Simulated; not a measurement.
# I on Ag(100): change of the work function, part 2 of 3

Wanted: Δφ(θ) for I/Ag(100), starting from the hollow site.

Plane-wave DFT, PBE, built-in PAW.

So far, work function, upper face (eV): step 2 (the clean slab) 4.24.

**3. Adsorbate added, k-mesh 6×6×1, coverage 0.25 ML**

System of this step: Ag16I (I/Ag(100)). The cell holds 17 atoms: 16 Ag and 1 I. Cell: a = 5.784 Å, b = 5.784 Å, c = 26.320 Å, α = 90.0°, β = 90.0°, γ = 90.0°. Vacuum lies along c.

The clean slab as it ended is repeated in the plane and the adsorbate is set on one face; the cell's size fixes the coverage, and the k-mesh shrinks with it to keep the sampling density about even. Adsorbate and upper layers relax, since the dipole depends on the height.

The input, input.yaml:

```yaml
crystal:
  lattice:
    - [5.7841334702, 0.0, 0.0]
    - [0.0, 5.7841334702, 0.0]
    - [0.0, 0.0, 26.3195383482]
  atoms:
    - { symbol: Ag, position: [0.25, 0.25, 0.3419512866] }
    - { symbol: Ag, position: [0.0, 0.0, 0.4196502178] }
    - { symbol: Ag, position: [0.25, 0.25, 0.4997425559] }
    - { symbol: Ag, position: [0.0, 0.0, 0.5785794208] }
    - { symbol: Ag, position: [0.25, 0.75, 0.3419512866] }
    - { symbol: Ag, position: [0.0, 0.5, 0.4196502178] }
    - { symbol: Ag, position: [0.25, 0.75, 0.4997425559] }
    - { symbol: Ag, position: [0.0, 0.5, 0.5785794208] }
    - { symbol: Ag, position: [0.75, 0.25, 0.3419512866] }
    - { symbol: Ag, position: [0.5, 0.0, 0.4196502178] }
    - { symbol: Ag, position: [0.75, 0.25, 0.4997425559] }
    - { symbol: Ag, position: [0.5, 0.0, 0.5785794208] }
    - { symbol: Ag, position: [0.75, 0.75, 0.3419512866] }
    - { symbol: Ag, position: [0.5, 0.5, 0.4196502178] }
    - { symbol: Ag, position: [0.75, 0.75, 0.4997425559] }
    - { symbol: Ag, position: [0.5, 0.5, 0.5785794208] }
    - { symbol: I, position: [0.25, 0.25, 0.6580487134] }
kpoints:
  mp_grid: { grid: [6, 6, 1] }
hamiltonian:
  xc: pbe
scf:
  occupations: { method: fermi_dirac, width: 0.1 }
  convergence: { dr2_threshold: 1.0e-08 }
efield:
  axis: 3
  dipole_correction: true
  ramp_position: 0.97
  ramp_width: 0.06
relax:
  f_tol: 0.02
  max_steps: 60
  constraints: [{ sites: [0, 1, 4, 5, 8, 9, 12, 13] }]
output:
  dos: { projected: true, e_range: [-8, 4] }
  write_potential: true
  write_density: true
  volumetric_format: npy
  elf: true
```

Run with:

```sh
$ dft run input.yaml --threads 4 --pin off --max-ram 6144MiB --backend cpu --events-out ev --progress --plain --runs-dir out
```

Numbers of over 12 decimals in the logs are rounded to 6 here.

What it wrote:

```text
[...]
Crystal: 17 atoms, lattice volume = 880.552 Å³
Basis set: ecut = 420 eV, 17267 PW (Γ), exchange–correlation on 80×80×360 points (8 copies of the dense FFT grid, shifted against one another)
Bands: 193, of which v1, the nominal top of the filled ones, is band 161 counted from 1 (160 counted from 0)
Symmetry: 8 space group operations
[...]
k-points: 10 of 36
[...]
SCF iter   1: F=—  HF=-128959.588545 eV  |F-HF|=—  |Δ(HF+E_count)|=         —  Δρ=1.35e-3  dr2=2.66e-1  ethr=1.77e-3  p=-0.112 e·Å  D=-2.31e-2 V/Å  ΔV_dip=0.61 eV  dr2_dipole=1.30e-1  V_vac-E_F(+/−)=4.73/4.12 eV  ⟨swp⟩=7.1  Hψ=7934  notcnv=0  defer=125
[...]
SCF iter   9: F=-128959.592986 eV  HF=-128959.592986 eV  |F-HF|=1.34e-8  |Δ(HF+E_count)|=   3.77e-8  Δρ=4.12e-7  dr2=1.30e-9  ethr=3.12e-12  p=-0.056 e·Å  D=-1.15e-2 V/Å  ΔV_dip=0.30 eV  dr2_dipole=1.25e-11  V_vac-E_F(+/−)=4.54/4.24 eV  ⟨swp⟩=18.1  Hψ=15025  notcnv=0
SCF 1 converged in 9 iterations: F = -128959.592986 eV  dr2 = 1.30e-9
[...]
relax step   1: F+E_penalty+E_count = -128959.59298607 eV  Δ(F+E_penalty+E_count) = +0.000e0 eV  max|allowed force component| = 4.377e-1 eV/Å  Δτ_max = 0.0000 Å  (9 SCF iters, accepted)
[...]
SCF iter   9: F=-128959.627875 eV  HF=-128959.627875 eV  |F-HF|=8.60e-9  |Δ(HF+E_count)|=   1.71e-8  Δρ=3.68e-7  dr2=1.26e-9  ethr=3.12e-12  p=-0.086 e·Å  D=-1.78e-2 V/Å  ΔV_dip=0.47 eV  dr2_dipole=9.46e-11  V_vac-E_F(+/−)=4.70/4.23 eV  ⟨swp⟩=8.4  Hψ=11137  notcnv=0
SCF 2 converged in 9 iterations: F = -128959.627875 eV  dr2 = 1.26e-9
relax step   2: F+E_penalty+E_count = -128959.62787478 eV  Δ(F+E_penalty+E_count) = -3.489e-2 eV  max|allowed force component| = 1.602e-1 eV/Å  Δτ_max = 0.1262 Å  (9 SCF iters, accepted)
SCF iter   1: F=—  HF=-128959.636863 eV  |F-HF|=—  |Δ(HF+E_count)|=         —  Δρ=5.61e-4  dr2=4.08e-3  ethr=2.25e-5  p=-0.086 e·Å  D=-1.78e-2 V/Å  ΔV_dip=0.47 eV  dr2_dipole=9.41e-4  V_vac-E_F(+/−)=4.69/4.22 eV  ⟨swp⟩=3.0  Hψ=3576  notcnv=0  defer=199
[...]
SCF iter   8: F=-128959.635555 eV  HF=-128959.635555 eV  |F-HF|=5.12e-9  |Δ(HF+E_count)|=   1.79e-8  Δρ=3.75e-7  dr2=2.03e-9  ethr=3.12e-12  p=-0.082 e·Å  D=-1.69e-2 V/Å  ΔV_dip=0.44 eV  dr2_dipole=6.64e-11  V_vac-E_F(+/−)=4.67/4.23 eV  ⟨swp⟩=13.3  Hψ=12990  notcnv=0
SCF 3 converged in 8 iterations: F = -128959.635555 eV  dr2 = 2.03e-9
relax step   3: F+E_penalty+E_count = -128959.63555481 eV  Δ(F+E_penalty+E_count) = -7.680e-3 eV  max|allowed force component| = 7.870e-3 eV/Å  Δτ_max = 0.0352 Å  (8 SCF iters, accepted)
NSCF: frozen V_eff on 10 k-points
[...]
SCF converged after 8 iterations
Free energy (F): -128959.635555 eV
[...]
Internal energy: -128959.472645 eV  (E = F + TS)
E sigma→0 (E₀):  -128959.554100 eV
Entropy (-TS):   -0.162910 eV (-9.583 meV/atom)
Fermi energy:    2.836639 eV
Dipole field:    D = -0.016846 V/Å  (p = -0.081978 e·Å, saw-weighted, corrected)
Work function:   Φ+ = 4.6725 eV   Φ− = 4.2291 eV
[...]
--- Forces (eV/Å), atoms counted from 1 ---
  atom   1  Ag    -0.00000000     0.00000000    -0.05651990
  atom   2  Ag    -0.05067662    -0.05067662     0.07756703
  atom   3  Ag    -0.00000000     0.00000000     0.00787028
  atom   4  Ag     0.00610485     0.00610485    -0.00097993
  atom   5  Ag     0.00000000     0.00000000    -0.08570561
  atom   6  Ag    -0.05067662     0.05067662     0.07756703
  atom   7  Ag    -0.00000000     0.00000000     0.00409405
  atom   8  Ag     0.00610485    -0.00610485    -0.00097993
  atom   9  Ag    -0.00000000     0.00000000    -0.08570561
  atom  10  Ag     0.05067662    -0.05067662     0.07756703
  atom  11  Ag    -0.00000000     0.00000000     0.00409405
  atom  12  Ag    -0.00610485     0.00610485    -0.00097993
  atom  13  Ag     0.00000000     0.00000000    -0.09621982
  atom  14  Ag     0.05067662     0.05067662     0.07756703
  atom  15  Ag    -0.00000000     0.00000000    -0.00252216
  atom  16  Ag    -0.00610485    -0.00610485    -0.00097993
  atom  17  I     -0.00000000     0.00000000     0.00426062
  max |Σ_I F_I| component: 5.71e-6 eV/Å
--- Band table (eV; the first three rows and the last of 10) ---
  k-point 0: bands = [... 157 lower, 2.4451, 2.4451, 2.4532, 2.6885, 2.9213, 2.9952, 2.9952, 3.7632, ... 28 higher]
  k-point 1: bands = [... 157 lower, 1.7668, 2.6217, 2.6225, 2.9649, 3.2528, 3.3446, 3.8949, 4.3306, ... 28 higher]
  k-point 2: bands = [... 157 lower, 1.6523, 2.8627, 3.0520, 3.0611, 3.5936, 3.9300, 4.2677, 4.2970, ... 28 higher]
  k-point 9: bands = [... 157 lower, 1.0874, 1.5141, 1.5141, 1.8918, 2.9442, 3.3583, 3.3583, 3.8107, ... 28 higher]
--- Relaxed structure (3 steps of the walk, 3 accepted, 0 SCFs on fresh bases) ---
  F+E_penalty+E_count = -128959.63555481 eV   max|allowed force component| = 7.870e-3 eV/Å
  atoms:
    - { symbol: Ag, position: [0.250000, 0.250000, 0.341951] }
    - { symbol: Ag, position: [0.0, 0.0, 0.419650] }
    - { symbol: Ag, position: [0.250000, 0.250000, 0.498859] }
    - { symbol: Ag, position: [-0.00257105, -0.00257105, 0.579729] }
    - { symbol: Ag, position: [0.250000, 0.750000, 0.341951] }
    - { symbol: Ag, position: [0.0, 0.500000, 0.419650] }
    - { symbol: Ag, position: [0.250000, 0.750000, 0.499950] }
    - { symbol: Ag, position: [-0.00257105, 0.502571, 0.579729] }
    - { symbol: Ag, position: [0.750000, 0.250000, 0.341951] }
    - { symbol: Ag, position: [0.500000, 0.0, 0.419650] }
    - { symbol: Ag, position: [0.750000, 0.250000, 0.499950] }
    - { symbol: Ag, position: [0.502571, -0.00257105, 0.579729] }
    - { symbol: Ag, position: [0.750000, 0.750000, 0.341951] }
    - { symbol: Ag, position: [0.500000, 0.500000, 0.419650] }
    - { symbol: Ag, position: [0.750000, 0.750000, 0.502260] }
    - { symbol: Ag, position: [0.502571, 0.502571, 0.579729] }
    - { symbol: I, position: [0.250000, 0.250000, 0.661898] }
```

Wall time 2.8 min (4 threads of Arm Neoverse V1, shared host); peak memory 4.1 GiB.

Step by step:

```
step  energy less that of the first step (eV)  largest force component (eV/Å)
   1                                   0.0000                          0.4377
   2                                  -0.0349                          0.1602
   3                                  -0.0426                          0.0079
```

The run keeps the 8 symmetry operations that it works with, so distortions that break them were not tested.

The atoms that moved most (Å):

```
atom      dx      dy      dz  length
 I17   0.000   0.000   0.101   0.101
Ag15   0.000   0.000   0.066   0.066
Ag12   0.015  -0.015   0.030   0.037
 Ag4  -0.015  -0.015   0.030   0.037
Ag16   0.015   0.015   0.030   0.037
 Ag8  -0.015   0.015   0.030   0.037
 Ag3   0.000   0.000  -0.023   0.023
Ag11   0.000   0.000   0.005   0.005
```

The relaxed structure:

```
Ag I
1.0
     5.78413    0.00000    0.00000
     0.00000    5.78413    0.00000
     0.00000    0.00000   26.31954
Ag I
16 1
Direct
  0.25000 0.25000 0.34195
  0.00000 0.00000 0.41965
  0.25000 0.25000 0.49886
  0.99743 0.99743 0.57973
  0.25000 0.75000 0.34195
  0.00000 0.50000 0.41965
  0.25000 0.75000 0.49995
  0.99743 0.50257 0.57973
  0.75000 0.25000 0.34195
  0.50000 0.00000 0.41965
  0.75000 0.25000 0.49995
  0.50257 0.99743 0.57973
  0.75000 0.75000 0.34195
  0.50000 0.50000 0.41965
  0.75000 0.75000 0.50226
  0.50257 0.50257 0.57973
  0.25000 0.25000 0.66190
```

Numbers from this step:

```
energy at zero smearing        : -128959.5541 eV
work function, upper face      : 4.673 eV
work function, lower face      : 4.229 eV
dipole along the normal        : -0.08198 e·Å
step between the vacuum levels : 0.4434 eV
```

Running mean over 2.045 Å of the planar mean; the ramp of the sawtooth is left out. Table of electron's electrostatic potential energy less the Fermi level by z:

```
z (Å)  electron's electrostatic potential energy less the Fermi level (eV)
    4                                                                 4.23
    5                                                                 4.23
    6                                                                 4.18
    7                                                                 3.62
    8                                                                -1.25
    9                                                                -5.66
   10                                                                -5.97
   11                                                                -5.97
   12                                                                -5.49
   13                                                                -5.80
   14                                                                -5.64
   15                                                                -5.81
   16                                                                -3.76
   17                                                                 1.13
   18                                                                 2.59
   19                                                                 4.00
   20                                                                 4.63
   21                                                                 4.67
   22                                                                 4.67
   23                                                                 4.67
```

The density of states has structure finer than the step of the table below, so its rows give means over 0.5 eV, whole bins alone (the curve runs from -8 to 1.98 eV). Peaks (eV: height): -4.69: 77.4, -4.54: 75.3, -4.39: 103, -3.85: 80.3, -3.55: 70.2, -3.25: 71.4, -3.04: 76.1.

Table of density of states by energy, zero at the Fermi level; means over each step:

```
energy (eV)  density of states (states/eV a cell)
       -7.5                                     0
       -7.0                                 0.897
       -6.5                                  1.70
       -6.0                                  20.6
       -5.5                                  46.8
       -5.0                                  42.0
       -4.5                                  57.2
       -4.0                                  52.3
       -3.5                                  59.7
       -3.0                                  47.5
       -2.5                                  7.85
       -2.0                                  7.48
       -1.5                                  3.73
       -1.0                                  4.27
       -0.5                                  4.62
        0.0                                  4.71
        0.5                                  5.37
        1.0                                  4.37
        1.5                                  5.62
```

Projected DOS per atom over height of the atomic layer and energy from the Fermi level. Layers: Ag4 Ag4 Ag4 Ag4 I from below.

Ten even steps from '_' (0.00 states/eV) to '@' (4.32 states/eV), each cell a mean:
```
__________
__________
__________
__________
__________
__________
________..
__________
________--
______..**
--------::
@@%%####..
@@**##%%::
@@++**@@::
**######::
++****##..
++%%##++..
..++==..__
__________
__________
__________
__________
```
Columns: height of the atomic layer (Å) from 9 to 17.4; rows upwards: energy from the Fermi level (eV) from -7.96 to 1.95.

ELF in the ca plane at fractional y = 0.250, with atoms of Ag and I within 0.2 Å of it. It is the smooth field of the valence electrons, not physical close to the nuclei.

Ten even steps from '0' (0.00) to '9' (0.81), each cell a mean:
```
22222222222222222211111246664310000000000000
34542221122235432221111011221000000000000000
57874221112368753221110000000000000000000000
58985211112479963221110000000000000000000000
47874221112368753221110000000000000000000000
34542221122235432221111112221100000000000000
22222221222222222211111246664310000000000000
22222221222222222211113688987531000000000000
23332221222223322111125888899752100000000000
46653221122356642111147765689863100000000000
58985211112479863111157633479963100000000000
58985211112479863111157633379963100000000000
46653221122356642111147765689863100000000000
23332221222223322111125888899752100000000000
22222221222222222211113689987531000000000000
```
Columns run along c (16.0 Å, from fractional 0.32 to 0.92 of the cell), rows up along a (5.8 Å). Atoms in or near the plane, at fractional coordinates: Ag at (0.34, 0.25), Ag at (0.50, 0.25), Ag at (0.34, 0.75), Ag at (0.50, 0.75), I at (0.66, 0.25).

Valence density in the ca plane at fractional y = 0.250, with atoms of Ag and I within 0.2 Å of it. It is the smooth field of the valence electrons, not physical close to the nuclei.

Ten steps, logarithmic in the rise over the least value, from '0' (0 e/Å³) to '9' (18 e/Å³), each cell a mean:
```
12221111111112211111110000000000000000000000
25553111111245532111100000000000000000000000
58985211011478863110000000000000000000000000
69996210011489973100000000000000000000000000
58885211011378863110000000000000000000000000
25553111111245532111100000000000000000000000
12221111111112211111110000000000000000000000
11111111111111111111111111110000000000000000
13432111111134321111111233321000000000000000
46764211111367752111112367532100000000000000
58986210012489963100012589852100000000000000
58986210012489963100012589852100000000000000
46764211111367742111112357532000000000000000
13332111111123321111111233321000000000000000
11111111111111111111111111110000000000000000
```
Columns run along c (16.0 Å, from fractional 0.32 to 0.92 of the cell), rows up along a (5.8 Å). Atoms in or near the plane, at fractional coordinates: Ag at (0.34, 0.25), Ag at (0.50, 0.25), Ag at (0.34, 0.75), Ag at (0.50, 0.75), I at (0.66, 0.25).

Electrostatic potential energy in the ca plane at fractional y = 0.250, with atoms of Ag and I within 0.2 Å of it. With pseudopotentials it is smooth inside the atoms' cores, unlike the true potential.

Values in eV, 8 rows by 16 columns, each cell a mean:
```
 -5  -2   4   4  -3  -4   4   4   6   7   7   7   7   7   7   7
-27 -22   5   4 -23 -26   4   6   7   7   7   7   7   7   7   7
-23 -18   5   4 -19 -21   4   6   7   7   7   7   7   7   7   7
  1   2   4   4   1   1   4   4   6   6   7   7   7   7   7   7
 -4  -2   4   4  -3  -3   4   4  -2  -8   4   7   7   7   7   7
-27 -22   5   4 -24 -25   4   5  -9  -2  -2   7   7   7   7   7
-23 -18   5   4 -20 -21   4   5  -9  -7  -1   7   7   7   7   7
  0   2   4   4   1   1   4   4   1  -3   5   7   7   7   7   7
```
Columns run along c (16.0 Å, from fractional 0.32 to 0.92 of the cell; values clipped at the 3rd and 97th percentile), rows up along a (5.8 Å). Atoms in or near the plane, at fractional coordinates: Ag at (0.34, 0.25), Ag at (0.50, 0.25), Ag at (0.34, 0.75), Ag at (0.50, 0.75), I at (0.66, 0.25).

The relaxation took 3 steps and lowered the energy by 0.043 eV; the largest force on the free atoms ends at 0.0079 eV/Å.

By hand: a sheet of dipoles makes a step −p/(ε₀A) in the electron's potential. With e/ε₀ = 180.95 V·Å, p = -0.08198 e·Å and A = 33.46 Å², that is −180.95 × (-0.08198) / 33.46 = +0.443 eV, and the two vacuum levels of the run differ by +0.443 eV.

The covered face has 4.67 eV, +0.43 eV against the clean one; the bare back face has moved by -0.00 eV, a measure of how thin the slab is.

(Continued in part 3 of 3.)

[Logs are printed without paths, hosts, clocks, repeated set-up lines and the standing remarks that a program may print on its own settings, such as how far it seeks lower states.]

[Hosts, paths, dates, database ids (printed as entryN), source tags and the programs' standing remarks are cut or masked in the printed files.]

[Maps of the electrostatic potential energy from the program leave out the sawtooth potential of an applied field or a dipole correction, so their vacuum need not be flat; planar profiles and work functions include it.]

[The density of states shown here was stored with 400 of the rows of the run's finer table, so its peaks can read low, often by over a quarter, or be missed, and its means over a window can be off by a tenth or more.]
